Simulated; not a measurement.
## Collinear magnetic orders of 1 ML Co on Ta(001), 2 substrate layers

A self-consistent run ends on one state, which hangs on the start. Several orders of 1 ML Co on Ta(001), 2 substrate layers are therefore started and their energies compared.

Program: an electronic-structure code. Level of theory: PBE; plane-wave spin-polarised DFT, collinear, PAW, self-consistent single point; PAW set soft_1. Results are calculated unless marked as measured.

## 1. Starting point

The cell holds 3 atoms: 2 Ta and 1 Co. Cell: a = 3.303 Å, b = 3.303 Å, c = 16.966 Å, α = 90.0°, β = 90.0°, γ = 90.0°. pseudomorphic film on the measured substrate lattice, hard-sphere layer spacings, unrelaxed, 14 A of vacuum. Vacuum lies along c.

## 2. Order 1, typed as ferro +

The density is converged from the given moments; the state reached depends on that start.

All moments start parallel, the simplest order.

Input file input.yaml:

```yaml
crystal:
  lattice:
    - [3.30256, 0.0, 0.0]
    - [0.0, 3.30256, 0.0]
    - [0.0, 0.0, 16.966278]
  atoms:
    - { symbol: Ta, position: [0.0, 0.0, 0.412583] }
    - { symbol: Ta, position: [0.5, 0.5, 0.50991] }
    - { symbol: Co, position: [0.0, 0.0, 0.587417], spin: 2.0 }
magnetization:
  spin_polarized: true
kpoints:
  mp_grid: { grid: [12, 12, 1] }
hamiltonian:
  xc: pbe
  pseudopotentials: { kind: paw, paw: { folder: soft_1 } }
scf:
  occupations: { method: fermi_dirac, width: 0.1 }
  lower_state_search: "off"
checkpoint:
  write: ground.run
  compress: false
  write_wavefunctions: false
  write_every: 100000
```

Launch:

```bash
$ dft run input.yaml --threads 4 --pin off --max-ram 8192MiB --backend cpu --events-out ev --progress --plain --runs-dir out
```

Numbers of over 12 decimals in the logs are rounded to 6 here.

Log:

```text
Engine: dft, aarch64-unknown-linux-gnu
Pseudopotentials: kind: paw
Pseudopotential: Ta, paw, valence charge 13, recommended cutoff 420 eV (normal), soft_1/Ta.paw
Pseudopotential: Co, paw, valence charge 17, recommended cutoff 420 eV (normal), soft_1/Co.paw
Functional definition: PBE
  parameter kappa = 0.804
  parameter beta = 0.066725
  exchange = pbe_x(kappa = kappa, mu = beta*pi^2/3)
  correlation = pbe_c(beta = beta)
Crystal: 3 atoms, lattice volume = 185.050 Å³
Basis set: ecut = 420 eV, 3633 PW (Γ)
Bands: 27, of which v1, the nominal top of the filled ones, is band 22 counted from 1 (21 counted from 0)
Symmetry: 8 space group operations
Space group: P4mm (ITA 99), of the structure as read, at distance tolerance 5.7e-5 Å
Magnetic group: BNS 99.163 (UNI 823), of the structure as read, at distance tolerance 5.7e-5 Å
k-points: 28 of 144
Non-local potential: Ta, projectors of the file, l = 0: 3, l = 1: 2, l = 2: 2, l = 3: 1
Non-local potential: Co, projectors of the file, l = 0: 3, l = 1: 2, l = 2: 3, l = 3: 1
PAW form: soft (Blöchl's): semilocal exchange-correlation on the pseudo side does not see the compensation charge
PAW one-centre angular grid: Ta, 590 points (default); XC on 64 Gauss nodes
PAW one-centre angular grid: Co, 590 points (default); XC on 64 Gauss nodes
Initial density: superposition of atomic densities (neutral atoms: chi_scale 0, normalization atom)
Starting moments: Σ|m| = 2 μB on 1 of 3 sites
Initial wavefunctions: pseudopotential atomic-orbital guess
Functional: x = pbe(κ = 0.804, μ = 0.219515), c = pbe(β = 0.066725)
SCF iter   1: F=—  HF=-24992.911445 eV  |F-HF|=—  |Δ(HF+E_count)|=         —  Δρ=1.04e-1 (↑2.46e-2 ↓1.04e-1)  dr2=5.69e1  dr2_m=3.19e0  M=0.717 μB ∫|m|=0.796 μB  β_m=0.30  ethr=3.10e-3  ⟨swp⟩=7.7  Hψ=7147  notcnv=0
preconditioner: auto → LDOS  [metal: Δε(μ)=0.003 eV  Ē_g=4.463 eV  σ=0.100 eV  W_gap=0.01  n_scr=30 (ndim 8)  ℏωp=11.9 eV  f_vac=0.591  D(μ)=3.42/eV (n_scr^D=8)]
spin=Collinear: LDOS preconditioning applied to the charge; magnetization (m = ρ↑ − ρ↓) channel mixes plain (no charge-response kernel on spin).
SCF iter   2: F=—  HF=-24990.102221 eV  |F-HF|=—  |Δ(HF+E_count)|=    2.81e0  Δρ=6.30e-2 (↑1.48e-2 ↓6.30e-2)  dr2=2.32e1  dr2_m=1.30e0  M=0.576 μB ∫|m|=0.807 μB  β_m=0.30  ethr=3.10e-3  ⟨swp⟩=3.1  Hψ=2997  notcnv=0
SCF iter   3: F=—  HF=-24989.149280 eV  |F-HF|=—  |Δ(HF+E_count)|=   9.53e-1  Δρ=1.62e-2 (↑1.62e-2 ↓1.48e-2)  dr2=4.07e0  dr2_m=1.64e-2  M=1.008 μB ∫|m|=1.423 μB  β_m=1.00  ethr=3.10e-3  ⟨swp⟩=3.4  Hψ=3113  notcnv=0
SCF iter   4: F=—  HF=-24989.191979 eV  |F-HF|=—  |Δ(HF+E_count)|=   4.27e-2  Δρ=3.23e-2 (↑8.13e-3 ↓3.23e-2)  dr2=5.01e0  dr2_m=2.93e-1  M=0.602 μB ∫|m|=1.070 μB  β_m=0.30  ethr=3.10e-3  ⟨swp⟩=2.3  Hψ=2605  notcnv=0
SCF iter   5: F=—  HF=-24989.074216 eV  |F-HF|=—  |Δ(HF+E_count)|=   1.18e-1  Δρ=5.14e-3 (↑3.83e-3 ↓5.14e-3)  dr2=3.71e-1  dr2_m=4.94e-3  M=0.871 μB ∫|m|=1.379 μB  β_m=1.00  ethr=3.10e-3  ⟨swp⟩=2.1  Hψ=1980  notcnv=0
SCF iter   6: F=—  HF=-24989.090796 eV  |F-HF|=—  |Δ(HF+E_count)|=   1.66e-2  Δρ=2.50e-3 (↑2.50e-3 ↓2.49e-3)  dr2=8.39e-2  dr2_m=4.54e-4  M=0.870 μB ∫|m|=1.394 μB  β_m=0.30  ethr=8.63e-4  ⟨swp⟩=1.5  Hψ=1939  notcnv=0
SCF iter   7: F=—  HF=-24989.105256 eV  |F-HF|=—  |Δ(HF+E_count)|=   1.45e-2  Δρ=1.82e-3 (↑1.82e-3 ↓8.64e-4)  dr2=2.36e-2  dr2_m=7.70e-4  M=0.860 μB ∫|m|=1.381 μB  β_m=0.30  ethr=1.95e-4  ⟨swp⟩=2.0  Hψ=1879  notcnv=0
SCF iter   8: F=—  HF=-24989.108292 eV  |F-HF|=—  |Δ(HF+E_count)|=   3.04e-3  Δρ=1.79e-3 (↑1.79e-3 ↓1.57e-3)  dr2=4.35e-2  dr2_m=3.95e-4  M=0.869 μB ∫|m|=1.391 μB  β_m=1.00  ethr=5.48e-5  ⟨swp⟩=1.3  Hψ=1601  notcnv=0
SCF iter   9: F=—  HF=-24989.109268 eV  |F-HF|=—  |Δ(HF+E_count)|=   9.76e-4  Δρ=8.16e-4 (↑7.30e-4 ↓8.16e-4)  dr2=2.10e-4  dr2_m=9.40e-4  M=0.855 μB ∫|m|=1.374 μB  β_m=0.30  ethr=5.48e-5  ⟨swp⟩=1.1  Hψ=1515  notcnv=0
SCF iter  10: F=—  HF=-24989.110868 eV  |F-HF|=—  |Δ(HF+E_count)|=   1.60e-3  Δρ=8.65e-4 (↑6.25e-4 ↓8.65e-4)  dr2=2.51e-4  dr2_m=9.21e-4  M=0.852 μB ∫|m|=1.368 μB  β_m=0.30  ethr=4.88e-7  ⟨swp⟩=2.5  Hψ=2647  notcnv=0
[...]
spin-set hold released at iteration 14 (site moments contracting): the magnetisation degrees of freedom join the quasi-Newton model from the next iteration; the mixer history was flushed
SCF iter  15: F=—  HF=-24989.113452 eV  |F-HF|=—  |Δ(HF+E_count)|=   2.10e-4  Δρ=3.73e-4 (↑3.73e-4 ↓3.47e-4)  dr2=5.92e-5  dr2_m=2.07e-4  M=0.851 μB ∫|m|=1.357 μB  β_m=0.45  ethr=7.30e-8  ⟨swp⟩=2.0  Hψ=1889  notcnv=0
SCF iter  16: F=—  HF=-24989.113898 eV  |F-HF|=—  |Δ(HF+E_count)|=   4.46e-4  Δρ=2.01e-4 (↑2.01e-4 ↓1.67e-4)  dr2=1.36e-4  dr2_m=3.83e-5  M=0.851 μB ∫|m|=1.353 μB  β_m=0.82  ethr=7.30e-8  ⟨swp⟩=2.6  Hψ=2892  notcnv=0
SCF iter  17: F=—  HF=-24989.114000 eV  |F-HF|=—  |Δ(HF+E_count)|=   1.02e-4  Δρ=6.34e-5 (↑6.34e-5 ↓6.24e-5)  dr2=2.64e-5  dr2_m=2.42e-6  M=0.850 μB ∫|m|=1.349 μB  β_m=0.73  ethr=7.30e-8  ⟨swp⟩=2.0  Hψ=2795  notcnv=0
SCF iter  18: F=—  HF=-24989.114008 eV  |F-HF|=—  |Δ(HF+E_count)|=   7.72e-6  Δρ=4.42e-5 (↑2.69e-5 ↓4.42e-5)  dr2=1.75e-6  dr2_m=1.62e-6  M=0.848 μB ∫|m|=1.347 μB  β_m=0.71  ethr=6.14e-8  ⟨swp⟩=2.0  Hψ=1988  notcnv=0
SCF iter  19: F=—  HF=-24989.114010 eV  |F-HF|=—  |Δ(HF+E_count)|=   2.05e-6  Δρ=5.17e-5 (↑1.10e-5 ↓5.17e-5)  dr2=4.26e-6  dr2_m=1.56e-6  M=0.848 μB ∫|m|=1.347 μB  β_m=0.71  ethr=4.07e-9  ⟨swp⟩=2.0  Hψ=2203  notcnv=0
SCF iter  20: F=—  HF=-24989.114011 eV  |F-HF|=—  |Δ(HF+E_count)|=   1.12e-6  Δρ=1.93e-5 (↑1.93e-5 ↓1.60e-5)  dr2=5.87e-7  dr2_m=4.70e-7  M=0.847 μB ∫|m|=1.346 μB  β_m=0.86  ethr=4.07e-9  ⟨swp⟩=2.1  Hψ=1883  notcnv=0
SCF iter  21: F=—  HF=-24989.114012 eV  |F-HF|=—  |Δ(HF+E_count)|=   7.90e-7  Δρ=3.48e-5 (↑7.61e-6 ↓3.48e-5)  dr2=2.84e-6  dr2_m=3.53e-7  M=0.846 μB ∫|m|=1.345 μB  β_m=0.84  ethr=1.36e-9  ⟨swp⟩=2.3  Hψ=2780  notcnv=0  recentre
iter 22 did not close the SCF: its close was put off for a magnetic moment that had not settled (scf_convergence_deferred on its scf_iter line)
SCF iter  22: F=-24989.114012 eV  HF=-24989.114012 eV  |F-HF|=2.57e-8  |Δ(HF+E_count)|=   2.01e-8  Δρ=4.30e-6 (↑1.96e-6 ↓4.30e-6)  dr2=4.27e-8  dr2_m=1.21e-8  M=0.846 μB ∫|m|=1.345 μB  β_m=0.92  ethr=2.33e-10  ⟨swp⟩=1.8  Hψ=4414  notcnv=0
SCF iter  23: F=-24989.114012 eV  HF=-24989.114012 eV  |F-HF|=2.82e-9  |Δ(HF+E_count)|=   2.08e-8  Δρ=1.18e-6 (↑8.56e-7 ↓1.18e-6)  dr2=5.22e-9  dr2_m=1.04e-9  M=0.845 μB ∫|m|=1.345 μB  ethr=9.93e-11  ⟨swp⟩=1.0  Hψ=4354  notcnv=0
SCF 1 converged in 23 iterations: F = -24989.114012 eV  dr2 = 5.22e-9
  greatest PAW one-centre occupation: 1.001 electrons in one spin orbital (limit 2), on the Co atom at site 2 (counted from 0), in its partial waves of l = 1
SCF converged after 23 iterations
Magnetization: 0.8454 μB (21.9227 up, 21.0773 down)
Absolute magnetization: 1.3452 μB (∫|ρ↑−ρ↓|, with the PAW one-centre terms)
Spin contamination: 0.1723 ħ² per cell (⟨S²⟩ above its minimum at these occupations)
Per-site moments (μB) at R_I (Å): [(-0.038885, 1.179791), (-0.083278, 1.105522), (0.996031, 1.105522)]
Free energy (F): -24989.114012 eV
Harris-Foulkes:  -24989.114012 eV  (|F-HF|=2.82e-9)
Internal energy: -24988.951440 eV  (E = F + TS)
E sigma→0 (E₀):  -24989.032726 eV
Entropy (-TS):   -0.162572 eV (-54.191 meV/atom)
Fermi energy:    1.892003 eV
--- Per-component energies (eV) ---
  E_band       = -1183.920238
  E_kinetic    = 1066.779380
  E_local      = -28259.999848  (includes V_loc(G=0)·N_el)
  E_nonlocal   = 417.549764
  E_hartree    = 13467.954663
  E_xc         = -726.614586
  E_vxc        = -575.019097  (∫ρ·V_xc dr)
  E_paw        = -18185.193138  (= ΣΔE_a)
  E_vpaw       = -769.142082  (= ΣTr[D̂ρ^β])
  E_aug_tail   = 0.000169  (compensation charges beyond the density's cutoff)
  E_ewald      = 7230.572155
  E_smearing   = -0.162572  (= −TS)
  E_closure    = 0.000000  (closes the sum)
  Σ components = -24989.114012   (vs F -24989.114012, Δ=0.00e0)
```

It took 13 s on 4 threads of Arm Neoverse V1, shared host; peak memory 0.51 GiB; 50 s of CPU time.

In the SCF lines HF is the Harris–Foulkes energy and dr2 the Hartree energy of the density residual, in eV; the loop may stop once dr2 is under the threshold and the program's other checks hold. Hψ counts applications of the Hamiltonian.

Site moment by atom:

```
atom  site moment (μB)
 Ta1            -0.039
 Ta2            -0.083
 Co3             0.996
```

The run ends ferromagnetic, with moments up to 0.996 μB.

## 3. Start 2: antiferro q=(1/2,1/2,0) +−

Wavevectors q are in fractions of the reciprocal vectors of the first cell as typed.

Opposed moments come next; the k mesh has the same density, so that energies compare.

This order needs a doubled cell of 6 atoms.

input.yaml, the sections that differ from step 2:

```yaml
crystal:
  lattice:
    - [6.60512, 0.0, 0.0]
    - [3.30256, 3.30256, 0.0]
    - [0.0, 0.0, 16.966278]
  atoms:
    - { symbol: Ta, position: [0.0, 0.0, 0.412583] }
    - { symbol: Ta, position: [0.5, 0.0, 0.412583] }
    - { symbol: Ta, position: [0.0, 0.5, 0.50991] }
    - { symbol: Ta, position: [0.5, 0.5, 0.50991] }
    - { symbol: Co, position: [0.0, 0.0, 0.587417], spin: 2.0 }
    - { symbol: Co, position: [0.5, 0.0, 0.587417], spin: -2.0 }
kpoints:
  mp_grid: { grid: [6, 12, 1] }
# magnetization, hamiltonian, scf, checkpoint: as in step 2
```

Log:

```text
[...]
Crystal: 6 atoms, lattice volume = 370.099 Å³
Basis set: ecut = 420 eV, 7201 PW (Γ)
Bands: 54, of which v1, the nominal top of the filled ones, is band 43 counted from 1 (42 counted from 0)
[... 1 set-up line as in the run before ...]
[...]
k-points: 16 of 72
[...]
Starting moments: Σ|m| = 4 μB on 2 of 6 sites
Starting magnetic order: antiferromagnet; a translation exchanges its spin sublattices: spin-degenerate at every k-point
[...]
the translation (0.5, 0, 0) carries every atom to within crystal.symmetry.tolerance of an atom of its element with the starting moment reversed, but both spin channels are solved: the dense FFT box has an odd point count along it
SCF iter   1: F=—  HF=-49985.830377 eV  |F-HF|=—  |Δ(HF+E_count)|=         —  Δρ=7.54e-2 (↑7.54e-2 ↓7.54e-2)  dr2=1.12e2  dr2_m=6.35e0  M=-0.001 μB ∫|m|=1.432 μB  β_m=0.30  ethr=3.10e-3  ⟨swp⟩=8.5  Hψ=7841  notcnv=0
[...]
SCF iter  15: F=—  HF=-49978.294095 eV  |F-HF|=—  |Δ(HF+E_count)|=   1.16e-4  Δρ=2.13e-4 (↑2.13e-4 ↓2.12e-4)  dr2=5.77e-4  dr2_m=7.60e-5  M=-0.000 μB ∫|m|=3.845 μB  β_m=0.30  ethr=4.73e-8  ⟨swp⟩=2.0  Hψ=3200  notcnv=0
[...]
spin-set hold released at iteration 15 (site moments' squared step at or under half its running peak, from the soft ceiling on): the magnetisation degrees of freedom join the quasi-Newton model from the next iteration; the mixer history was flushed
SCF iter  16: F=—  HF=-49978.294387 eV  |F-HF|=—  |Δ(HF+E_count)|=   2.92e-4  Δρ=2.72e-4 (↑2.72e-4 ↓2.72e-4)  dr2=8.21e-4  dr2_m=1.54e-4  M=-0.000 μB ∫|m|=3.854 μB  β_m=0.65  ethr=4.73e-8  ⟨swp⟩=2.0  Hψ=3112  notcnv=0
[...]
SCF iter  24: F=-49978.294871 eV  HF=-49978.294871 eV  |F-HF|=4.27e-9  |Δ(HF+E_count)|=   6.28e-8  Δρ=1.52e-6 (↑1.52e-6 ↓1.30e-6)  dr2=2.80e-9  dr2_m=6.02e-9  M=-0.000 μB ∫|m|=3.921 μB  ethr=9.39e-11  ⟨swp⟩=1.0  Hψ=5444  notcnv=0
SCF 1 converged in 24 iterations: F = -49978.294871 eV  dr2 = 2.80e-9
[...]
SCF converged after 24 iterations
Magnetization: -0.0000 μB (43.0000 up, 43.0000 down)
Absolute magnetization: 3.9238 μB (∫|ρ↑−ρ↓|, with the PAW one-centre terms)
[...]
Per-site moments (μB) at R_I (Å): [(0.297641, 1.179791), (-0.297641, 1.179791), (2.936904799639059e-7, 1.105522), (2.9369047988236065e-7, 1.105522), (1.318037, 1.105522), (-1.318041, 1.105522)]
Free energy (F): -49978.294871 eV
[...]
Internal energy: -49978.003289 eV  (E = F + TS)
E sigma→0 (E₀):  -49978.149080 eV
Entropy (-TS):   -0.291582 eV (-48.597 meV/atom)
Fermi energy:    1.899581 eV
[...]
```

It took 37 s on 4 threads; peak memory 0.97 GiB; 2.4 min of CPU time.

Site moment by atom:

| atom | site moment (μB) |
| --- | --- |
| Ta1 | 0.30 |
| Ta2 | -0.30 |
| Ta3 | 0.00 |
| Ta4 | 0.00 |
| Co5 | 1.32 |
| Co6 | -1.32 |

The run ends antiferromagnetic, with moments up to 1.32 μB, 11.1 meV an atom below the first run in free energy.

## 4. Start 3: antiferro q=(0,1/2,0) +−

A self-consistent run from these starting moments shows which magnetic state they lead to.

The cell is doubled to 6 atoms to hold this order.

This run holds the same structure in another cell (a 6.605 → 3.303 Å, b 4.671 → 6.605 Å, γ 45.0 → 90.0°).

input.yaml, the sections that differ from step 3:

```yaml
crystal:
  lattice:
    - [3.30256, 0.0, 0.0]
    - [0.0, 6.60512, 0.0]
    - [0.0, 0.0, 16.966278]
  atoms:
    - { symbol: Ta, position: [0.0, 0.0, 0.412583] }
    - { symbol: Ta, position: [0.0, 0.5, 0.412583] }
    - { symbol: Ta, position: [0.5, 0.25, 0.50991] }
    - { symbol: Ta, position: [0.5, 0.75, 0.50991] }
    - { symbol: Co, position: [0.0, 0.0, 0.587417], spin: 2.0 }
    - { symbol: Co, position: [0.0, 0.5, 0.587417], spin: -2.0 }
kpoints:
  mp_grid: { grid: [12, 6, 1] }
# magnetization, hamiltonian, scf, checkpoint: as in step 3
```

Log:

```text
[...]
Crystal: 6 atoms, lattice volume = 370.099 Å³
Basis set: ecut = 420 eV, 7245 PW (Γ)
Bands: 54, of which v1, the nominal top of the filled ones, is band 43 counted from 1 (42 counted from 0)
Symmetry: 4 space group operations
[...]
k-points: 28 of 72
[...]
Starting moments: Σ|m| = 4 μB on 2 of 6 sites
[...]
Per-site moments (μB) at R_I (Å): [(0.175956, 1.179791), (-0.175958, 1.179791), (-1.9950457830949754e-6, 1.105522), (-1.995045783307953e-6, 1.105522), (1.115542, 1.105522), (-1.115483, 1.105522)]
Free energy (F): -49978.238775 eV
[...]
Internal energy: -49977.918625 eV  (E = F + TS)
E sigma→0 (E₀):  -49978.078700 eV
Entropy (-TS):   -0.320150 eV (-53.358 meV/atom)
Fermi energy:    1.878822 eV
[...]
[key lines of the parts left out:]
SCF converged after 20 iterations
Magnetization: 0.0000 μB (43.0000 up, 43.0000 down)
```

Wall time 48 s (4 threads); peak memory 1.1 GiB; 3.2 min of CPU time.

Site moment by atom:

```
atom  site moment (μB)
 Ta1              0.18
 Ta2             -0.18
 Ta3              0.00
 Ta4              0.00
 Co5              1.12
 Co6             -1.12
```

The run ends antiferromagnetic, with moments up to 1.12 μB, 1.79 meV an atom below the first run in free energy.

## 5. The states side by side

Lowest of the starts tried; no proof of the ground state. Ranking, by row:

```
               typed order        final state  order kept  energy over the lowest (meV an atom)  energy (meV a magnetic atom)  largest moment (μB)  net moment (μB a cell)  atoms
antiferro q=(1/2,1/2,0) +-  antiferromagnetic         yes                                     0                             0                1.318                       0      6
  antiferro q=(0,1/2,0) +-  antiferromagnetic         yes                                 9.349                         28.05                1.116                       0      6
                   ferro +      ferromagnetic         yes                                 11.14                         33.42                0.996                   0.845      3
```

## 6. Against a Heisenberg model

Couplings from a run on the lowest state (constrained moments), the nearest shells, then any above a tenth of the largest J:

| pair | distance (Å) | mean J (meV) | range within the shell (meV) |
| --- | --- | --- | --- |
| Co–Co | 3.30 | -5.94 | 0 |
| Co–Co | 4.67 | -0.0357 | 0 |

With E = −Σ J e·e over ordered pairs, summed pair by pair out to 6.61 Å, the orders cost (meV a magnetic atom):

```csv
typed order,self-consistent,from the couplings
"antiferro q=(1/2,1/2,0) +-",0.0,0.0
"antiferro q=(0,1/2,0) +-",28.0,23.5
ferro +,33.4,47.5
```

## 7. What came out

- lowest state found: antiferromagnetic (typed antiferro q=(1/2,1/2,0) +−)
- largest site moment in that state: 1.32 μB
- net moment a cell in that state: 0 μB
- next state: antiferromagnetic, 28.0 meV a magnetic atom higher

In words: Of the runs that finished, the antiferromagnetic state from the start «antiferro q=(1/2,1/2,0) +−» lies lowest, with moments up to 1.32 μB, 28 meV a magnetic atom below the next, another antiferromagnetic state. The couplings rank the orders as the self-consistent runs do; the largest miss is 14.1 meV, on an order at 33.4 meV. These are free energies at a smearing of 0.1 eV; extrapolated to zero width the step to the next state is 35.2 meV a magnetic atom.

To bear in mind: Only free energies at a smearing of 0.1 eV are compared; with states at the Fermi level the differences shift at zero width. Only 3 distinct end states were reached, which is no proof of the ground state: further patterns and wavevectors are not in the ranking. The program's own search for lower states was off in the run that this rests on.

[Logs and program files are shortened in this print: banners, set-up blocks, solver, clock and traceback lines can be left out without a mark of their own.]

[Logs are printed without paths, hosts, clocks, repeated set-up lines and the standing remarks that a program may print on its own settings, such as how far it seeks lower states.]

[Hosts, paths, dates, database ids (printed as entryN), source tags and the programs' standing remarks are cut or masked in the printed files.]

[Where a cell is said to come from a database of computed structures, the database is the Materials Project.]
